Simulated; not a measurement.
# ZrPbO3 in Ima2, a phase reached by a soft mode: following an unstable mode, part 2 of 3

Which phase does ZrPbO3 in Ima2, a phase reached by a soft mode fall into along its unstable mode, and how much energy does it gain?

DFT PBEsol, scalar-relativistic, plane waves, PAW; PAW set soft_1.

So far. Step 4 (The mode frozen in, largest atomic shift 0.14 Å): The run ends at a pressure of -0.07 GPa, with forces up to 0.058 eV/Å.

### 5. Energy along the mode, all amplitudes (two of the runs are shown above)

An imaginary frequency means negative curvature, so the energy should fall and then rise again as anharmonic terms take over.

Numbers from this step:

- depth at the lowest point sampled: 0.251 meV/atom
- largest atomic shift at that point: 0.14 Å

Energy from the parent against largest atomic shift:

| largest atomic shift (Å) | energy from the parent (meV/atom) |
| --- | --- |
| 0.000 | 0 |
| 0.040 | -0.037 |
| 0.080 | -0.131 |
| 0.140 | -0.251 |
| 0.220 | 0.202 |
| 0.320 | 3.80 |
| 0.450 | 20.7 |

Displacement at unit largest shift by atom:

| atom | x (Å) | y (Å) | z (Å) | size |
| --- | --- | --- | --- | --- |
| Pb1 | -0.230 | 0.000 | 0.000 | 0.230 |
| Pb2 | -0.230 | 0.000 | 0.000 | 0.230 |
| Zr3 | 0.223 | -0.022 | 0.000 | 0.224 |
| Zr4 | 0.223 | 0.022 | 0.000 | 0.224 |
| O5 | 0.381 | 0.000 | 0.000 | 0.381 |
| O6 | 0.381 | 0.000 | 0.000 | 0.381 |
| O7 | 0.663 | -0.532 | 0.526 | 1.000 |
| O8 | 0.663 | 0.532 | -0.526 | 1.000 |
| O9 | 0.663 | -0.532 | -0.526 | 1.000 |
| O10 | 0.663 | 0.532 | 0.526 | 1.000 |

The lowest of the steps tried is at 0.14 Å, 0.251 meV/atom below the parent; the bottom of the well need not coincide with a step.

### 6. Relaxing from the distorted cell

Starting from the lowest point found, all atoms and the cell are let go, so that strain and other modes of the same symmetry can join in.

Input file input.yaml:

```yaml
crystal:
  lattice:
    - [-4.0901801574, 2.9411361106, 2.952927146]
    - [4.0901801574, -2.9411361106, 2.952927146]
    - [4.0901801574, 2.9411361106, -2.952927146]
  atoms:
    - { symbol: Pb, position: [0.0483647358, 0.7858056488, 0.7546853238] }
    - { symbol: Pb, position: [0.031120325, 0.2858056488, 0.237440913] }
    - { symbol: Zr, position: [0.4954905319, 0.9998196956, 0.5033048857] }
    - { symbol: Zr, position: [0.4965148099, 0.4998196956, 0.0043291637] }
    - { symbol: O, position: [0.390956499, 0.206077543, 0.6979229876] }
    - { symbol: O, position: [0.5081545554, 0.706077543, 0.315121044] }
    - { symbol: O, position: [0.9775694537, 0.2739236241, 0.7931567446] }
    - { symbol: O, position: [0.9779726037, 0.6821731709, 0.2516887942] }
    - { symbol: O, position: [0.4304843767, 0.1821731709, 0.2042005672] }
    - { symbol: O, position: [0.4807668795, 0.7739236241, 0.7963541704] }
kpoints:
  mp_grid: { grid: [6, 6, 6] }
hamiltonian:
  xc: pbesol
  pseudopotentials: { kind: paw, paw: { folder: soft_1 }, xc_functional: pbe }
scf:
  occupations: { method: fixed }
output:
  forces: true
  stress: true
  eigenvalues: true
relax:
  adjacent_minimum: "off"
  f_tol: 0.002
  max_steps: 120
  cell: { stress_tol: 0.03 }
```

Launch:

```console
$ dft run input.yaml --threads 8 --pin off --max-ram 16384MiB --backend cpu --events-out ev --progress --plain --runs-dir out
```

Numbers of over 12 decimals in the logs are rounded to 6 here.

Output:

```text
[...]
Crystal: 10 atoms, lattice volume = 142.092 Å³
Basis set: ecut = 420 eV, 2737 PW (Γ), exchange–correlation on 80×80×80 points (8 copies of the dense FFT grid, shifted against one another)
Bands: 54, of which v1, the nominal top of the filled ones, is band 44 counted from 1 (43 counted from 0)
Symmetry: 2 space group operations
[...]
k-points: 68 of 216 (time reversal used)
[...]
SCF iter   1: F=—  HF=-35148.510822 eV  |F-HF|=—  |Δ(HF+E_count)|=         —  Δρ=5.10e-2  dr2=5.89e0  ethr=3.10e-3  ⟨swp⟩=5.0  Hψ=11962  notcnv=0  defer=454
[...]
SCF iter  10: F=-35146.682013 eV  HF=-35146.682013 eV  |F-HF|=1.02e-8  |Δ(HF+E_count)|=   4.71e-8  Δρ=4.09e-6  dr2=2.01e-8  ethr=1.14e-10  ⟨swp⟩=3.0  Hψ=14318  notcnv=0
SCF 1 converged in 10 iterations: F = -35146.682013 eV  dr2 = 2.01e-8
[...]
relax step   1: F+E_penalty+E_count = -35146.68201330 eV  Δ(F+E_penalty+E_count) = +0.000e0 eV  max|allowed force component| = 4.588e-2 eV/Å  Δτ_max = 0.0000 Å  P = -0.070 GPa  Ω = 142.092 Å³  (10 SCF iters, dr2 threshold 1.00e-7 eV, accepted)
Crystal: 10 atoms, lattice volume = 141.984 Å³
Basis set: ecut = 420 eV, 2735 PW (Γ), exchange–correlation on 80×80×80 points (8 copies of the dense FFT grid, shifted against one another)
[...]
iter 1 solved again at ethr=9.59e-7 eV; its pass at ethr=3.10e-3 eV (dr2=8.44e-4 eV) is discarded
[...]
SCF iter   6: F=-35146.683925 eV  HF=-35146.683925 eV  |F-HF|=6.97e-8  |Δ(HF+E_count)|=   3.71e-8  Δρ=8.90e-6  dr2=8.98e-8  ethr=2.20e-10  ⟨swp⟩=4.9  Hψ=11612  notcnv=0
SCF 2 converged in 6 iterations: F = -35146.683925 eV  dr2 = 8.98e-8
relax step   2: F+E_penalty+E_count = -35146.68392495 eV  Δ(F+E_penalty+E_count) = -1.912e-3 eV  max|allowed force component| = 3.704e-2 eV/Å  Δτ_max = 0.0133 Å  P = +0.001 GPa  Ω = 141.984 Å³  energy of the carried Pulay correction = +2.170e-4 eV  (6 SCF iters, dr2 threshold 1.93e-7 eV, accepted)
Crystal: 10 atoms, lattice volume = 142.016 Å³
[...]
SCF iter   5: F=-35146.684721 eV  HF=-35146.684721 eV  |F-HF|=2.73e-8  |Δ(HF+E_count)|=   4.42e-8  Δρ=7.29e-6  dr2=5.89e-8  ethr=1.51e-10  ⟨swp⟩=12.1  Hψ=22582  notcnv=0
SCF 3 converged in 5 iterations: F = -35146.684721 eV  dr2 = 5.89e-8
relax step   3: F+E_penalty+E_count = -35146.68472115 eV  Δ(F+E_penalty+E_count) = -7.962e-4 eV  max|allowed force component| = 2.957e-2 eV/Å  Δτ_max = 0.0042 Å  P = +0.010 GPa  Ω = 142.016 Å³  energy of the carried Pulay correction = +1.533e-4 eV  (5 SCF iters, dr2 threshold 1.33e-7 eV, accepted)
[... from here on, the SCF cycles and remarks between the steps are left out ...]
relax step   4: F+E_penalty+E_count = -35146.69325306 eV  Δ(F+E_penalty+E_count) = -8.532e-3 eV  max|allowed force component| = 2.860e-2 eV/Å  Δτ_max = 0.1242 Å  P = -0.273 GPa  Ω = 142.464 Å³  energy of the carried Pulay correction = -7.447e-4 eV  (8 SCF iters, dr2 threshold 5.46e-8 eV, accepted)
relax step   5: F+E_penalty+E_count = -35146.54073785 eV  Δ(F+E_penalty+E_count) = +1.525e-1 eV  max|allowed force component| = 7.536e-1 eV/Å  Δτ_max = 0.1951 Å  P = +2.017 GPa  Ω = 142.272 Å³  energy of the carried Pulay correction = -3.597e-4 eV  (8 SCF iters, dr2 threshold 9.95e-7 eV, rejected (line search))
relax step   6: F+E_penalty+E_count = -35146.69683748 eV  Δ(F+E_penalty+E_count) = -3.584e-3 eV  max|allowed force component| = 1.142e-2 eV/Å  Δτ_max = 0.0351 Å  P = +0.188 GPa  Ω = 141.930 Å³  energy of the carried Pulay correction = +3.251e-4 eV  (13 SCF iters, accepted)
relax step   7: F+E_penalty+E_count = -35146.69687146 eV  Δ(F+E_penalty+E_count) = -3.398e-5 eV  max|allowed force component| = 2.683e-3 eV/Å  Δτ_max = 0.0143 Å  P = -0.062 GPa  Ω = 142.211 Å³  energy of the carried Pulay correction = -2.383e-4 eV  (6 SCF iters, dr2 threshold 3.43e-7 eV, accepted)
relax step   8: F+E_penalty+E_count = -35146.69696926 eV  Δ(F+E_penalty+E_count) = -9.780e-5 eV  max|allowed force component| = 1.311e-3 eV/Å  Δτ_max = 0.0025 Å  P = +0.019 GPa  Ω = 142.172 Å³  energy of the carried Pulay correction = -1.590e-4 eV  (5 SCF iters, dr2 threshold 1.79e-8 eV, accepted)
relax step   9: F+E_penalty+E_count = -35146.69758709 eV  Δ(F+E_penalty+E_count) = -6.178e-4 eV  max|allowed force component| = 1.173e-3 eV/Å  Δτ_max = 0.0000 Å  P = +0.025 GPa  Ω = 142.172 Å³  stress off target by 8.63e-2 GPa  SCF on the basis re-selected at this cell (its energy is not comparable with the rows above)  (7 SCF iters)
relax step  10: F+E_penalty+E_count = -35146.69757096 eV  Δ(F+E_penalty+E_count) = +1.613e-5 eV  max|allowed force component| = 2.429e-4 eV/Å  Δτ_max = 0.0026 Å  P = +0.001 GPa  Ω = 142.196 Å³  energy of the carried Pulay correction = -4.784e-5 eV  (6 SCF iters, dr2 threshold 1.86e-8 eV, accepted)
[...]
SCF iter   5: F=-35146.697617 eV  HF=-35146.697617 eV  |F-HF|=3.64e-11  |Δ(HF+E_count)|=  1.46e-11  Δρ=1.10e-7  dr2=1.06e-11  ethr=1.00e-12  ⟨swp⟩=11.3  Hψ=18352  notcnv=0
SCF 11 converged in 5 iterations: F = -35146.697617 eV  dr2 = 1.06e-11
relax step  11: F+E_penalty+E_count = -35146.69761689 eV  Δ(F+E_penalty+E_count) = -4.593e-5 eV  max|allowed force component| = 2.444e-4 eV/Å  Δτ_max = 0.0000 Å  P = +0.001 GPa  Ω = 142.196 Å³  stress off target by 8.15e-3 GPa  SCF on the basis re-selected at this cell (its energy is not comparable with the rows above)  (5 SCF iters)
[...]
SCF converged after 5 iterations
Free energy (F): -35146.697617 eV
[...]
Internal energy: -35146.697617 eV  (E = F + TS)
E sigma→0 (E₀):  -35146.697617 eV
Fermi energy:    9.871042 eV
[...]
--- Forces (eV/Å), atoms counted from 1 ---
  atom   1  Pb    -0.00012053    -0.00007057    -0.00015265
  atom   2  Pb    -0.00012053     0.00007057    -0.00015265
  atom   3  Zr    -0.00014908     0.00011890    -0.00003598
  atom   4  Zr    -0.00014908    -0.00011890    -0.00003598
  atom   5  O     -0.00003947     0.00004808     0.00006413
  atom   6  O     -0.00003947    -0.00004808     0.00006413
  atom   7  O      0.00006481    -0.00000131     0.00013566
  atom   8  O      0.00024444     0.00019493    -0.00001101
  atom   9  O      0.00024444    -0.00019493    -0.00001101
  atom  10  O      0.00006481     0.00000131     0.00013566
  max |Σ_I F_I| component: 3.23e-7 eV/Å
--- Stress (GPa, compression-positive) ---
        0.007961      -0.000000      -0.001448
       -0.000000      -0.002363       0.000000
       -0.001448       0.000000      -0.002952
  P = ⅓ Tr σ = 0.0009 GPa (0.009 kbar)
--- Band table (eV; the first three rows and the last of 68) ---
  k-point 0: bands = [... 40 lower, 8.9484, 9.2405, 9.2412, 9.4712, 13.4142, 13.4165, 13.7769, 15.7776, ... 6 higher]
  k-point 1: bands = [... 40 lower, 8.8420, 9.1621, 9.1638, 9.4970, 13.5699, 13.5744, 13.8403, 15.1145, ... 6 higher]
  k-point 2: bands = [... 40 lower, 8.6957, 8.9520, 8.9816, 9.4494, 13.6829, 13.6977, 14.2095, 14.3499, ... 6 higher]
  k-point 67: bands = [... 40 lower, 8.8018, 8.9258, 9.1070, 9.8710, 12.8279, 13.5967, 14.3820, 14.4704, ... 6 higher]
--- Relaxed structure (9 steps of the walk, 8 accepted, 2 SCFs on fresh bases) ---
  F+E_penalty+E_count = -35146.69761689 eV   max|allowed force component| = 2.444e-4 eV/Å   (the final SCF, on the basis selected at the relaxed cell)
  cell:  # Å, volume = 142.1955 Å³
    - [-4.153506, 2.921581, 2.953262]
    - [4.130831, -2.921581, 2.921855]
    - [4.153506, 2.921581, -2.953262]
  atoms:
    - { symbol: Pb, position: [0.033908, 0.764726, 0.730894] }
    - { symbol: Pb, position: [0.033832, 0.264726, 0.230818] }
    - { symbol: Zr, position: [0.493655, 0.994567, 0.500889] }
    - { symbol: Zr, position: [0.493678, 0.494567, 0.000911903] }
    - { symbol: O, position: [0.405814, 0.214449, 0.707928] }
    - { symbol: O, position: [0.506521, 0.714449, 0.308635] }
    - { symbol: O, position: [0.978784, 0.287308, 0.780931] }
    - { symbol: O, position: [0.978790, 0.686750, 0.280714] }
    - { symbol: O, position: [0.406036, 0.186750, 0.207960] }
    - { symbol: O, position: [0.506377, 0.787308, 0.808524] }
```

Wall time 78 s (8 threads of Arm Neoverse V2, shared host); peak memory 0.89 GiB; 10 min of CPU time.

Relaxation path:

| step | energy less that of the first step (eV) | largest force component (eV/Å) | pressure (GPa) | volume (Å³) |
| --- | --- | --- | --- | --- |
| 1 | 0.0000 | 0.0459 | -0.07 | 142.09 |
| 2 | -0.0019 | 0.0370 | 0.00 | 141.98 |
| 3 | -0.0027 | 0.0296 | 0.01 | 142.02 |
| 4 | -0.0112 | 0.0286 | -0.27 | 142.46 |
| 5 | 0.1413 | 0.7536 | 2.02 | 142.27 |
| 6 | -0.0148 | 0.0114 | 0.19 | 141.93 |
| 7 | -0.0149 | 0.0027 | -0.06 | 142.21 |
| 8 | -0.0150 | 0.0013 | 0.02 | 142.17 |
| 9* | -0.0156 | 0.0012 | 0.03 | 142.17 |
| 10 | -0.0156 | 0.0002 | 0.00 | 142.20 |
| 11* | -0.0156 | 0.0002 | 0.00 | 142.20 |

Relaxation steps marked * repeat the geometry before them on a plane-wave basis chosen anew for their cell, so energy and pressure can jump there. Relaxation step 5 was tried and not accepted.

Forces are held to the 2 operations that the run works with; a distortion that breaks them can't arise in this run.

| cell as run | before | after | change |
| --- | --- | --- | --- |
| a (Å) | 5.839 | 5.874 | +0.6 % |
| b (Å) | 5.839 | 5.843 | +0.1 % |
| c (Å) | 5.839 | 5.874 | +0.6 % |
| α (°) | 91.08 | 90.01 | -1.2 % |
| β (°) | 119.51 | 120.35 | +0.7 % |
| γ (°) | 119.25 | 119.81 | +0.5 % |
| volume (Å³/atom) | 14.21 | 14.22 | +0.1 % |

The atoms that moved most (Å, as changes of fractional coordinates times the final cell):

| atom | dx | dy | dz | length |
| --- | --- | --- | --- | --- |
| O9 | 0.136 | -0.074 | -0.070 | 0.170 |
| O8 | 0.136 | 0.074 | -0.070 | 0.170 |
| Pb2 | -0.126 | 0.050 | -0.034 | 0.140 |
| Pb1 | -0.126 | -0.050 | -0.034 | 0.140 |
| O10 | -0.001 | 0.071 | 0.079 | 0.106 |
| O7 | -0.001 | -0.071 | 0.079 | 0.106 |
| O5 | 0.014 | 0.048 | 0.039 | 0.064 |
| O6 | 0.014 | -0.048 | 0.039 | 0.064 |

This step gave:

| Property | Result |
| --- | --- |
| pressure | 8.82e-4 GPa |
| gap on the k-mesh | 2.957 eV |
| volume per atom | 14.22 Å³ |

The distorted start has space group Cc; the relaxation ends in R3c.

### 7. The new phase in its own primitive cell

The relaxed structure is symmetrised, reduced to its primitive cell and relaxed tightly, as its phonons need.

Input file input.yaml:

```yaml
crystal:
  lattice:
    - [2.9214548612, 1.6867027506, 4.8096058069]
    - [-2.9214548612, 1.6867027506, 4.8096058069]
    - [0.0, -3.3734055011, 4.8096058069]
  atoms:
    - { symbol: Pb, position: [0.2352739526, 0.2352739526, 0.2352739526] }
    - { symbol: Pb, position: [0.7352739526, 0.7352739526, 0.7352739526] }
    - { symbol: Zr, position: [0.0053567294, 0.0053567294, 0.0053567294] }
    - { symbol: Zr, position: [0.5053567294, 0.5053567294, 0.5053567294] }
    - { symbol: O, position: [0.2123077312, 0.3130911487, 0.7855511418] }
    - { symbol: O, position: [0.8130911487, 0.7123077312, 0.2855511418] }
    - { symbol: O, position: [0.2855511418, 0.8130911487, 0.7123077312] }
    - { symbol: O, position: [0.7855511418, 0.2123077312, 0.3130911487] }
    - { symbol: O, position: [0.7123077312, 0.2855511418, 0.8130911487] }
    - { symbol: O, position: [0.3130911487, 0.7855511418, 0.2123077312] }
kpoints:
  mp_grid: { grid: [6, 6, 6] }
hamiltonian:
  xc: pbesol
  pseudopotentials: { kind: paw, paw: { folder: soft_1 }, xc_functional: pbe }
scf:
  occupations: { method: fixed }
output:
  forces: true
  stress: true
  eigenvalues: true
relax:
  adjacent_minimum: "off"
  f_tol: 0.001
  max_steps: 60
  cell: { stress_tol: 0.01 }
```

Output:

```text
[...]
Crystal: 10 atoms, lattice volume = 142.200 Å³
Basis set: ecut = 420 eV, 2735 PW (Γ), exchange–correlation on 80×80×80 points (8 copies of the dense FFT grid, shifted against one another)
Bands: 54, of which v1, the nominal top of the filled ones, is band 44 counted from 1 (43 counted from 0)
Symmetry: 6 space group operations
[...]
k-points: 32 of 216 (time reversal used)
[...]
- { symbol: Zr, position: [0.00537136, 0.00537136, 0.00537136] }
    - { symbol: Zr, position: [0.505371, 0.505371, 0.505371] }
    - { symbol: O, position: [0.212444, 0.313131, 0.785340] }
    - { symbol: O, position: [0.813131, 0.712444, 0.285340] }
    - { symbol: O, position: [0.285340, 0.813131, 0.712444] }
    - { symbol: O, position: [0.785340, 0.212444, 0.313131] }
    - { symbol: O, position: [0.712444, 0.285340, 0.813131] }
    - { symbol: O, position: [0.313131, 0.785340, 0.212444] }
[key lines of the parts left out:]
SCF converged after 5 iterations
Free energy (F): -35146.697594 eV
Fermi energy:    9.871241 eV
P = ⅓ Tr σ = 0.0011 GPa (0.011 kbar)
```

Elapsed: 21 s, on 8 threads; peak memory 0.75 GiB; 2.5 min of CPU time.

Little changed from the start: no atom moved by 0.005 Å and no cell edge by 0.1 %.

This step gave:

```
pressure           : 0.001092 GPa
gap on the k-mesh  : 2.958 eV
direct gap on mesh : 2.958 eV
```

The largest force component left is 0.28 meV/Å and the pressure is 0.001 GPa, within the tolerances set. The cell now holds 14.22 Å³/atom.

(Continued in part 3 of 3.)

[Logs are printed without paths, hosts, clocks, repeated set-up lines and the standing remarks that a program may print on its own settings, such as how far it seeks lower states.]

[Hosts, paths, dates, database ids (printed as entryN), source tags and the programs' standing remarks are cut or masked in the printed files.]
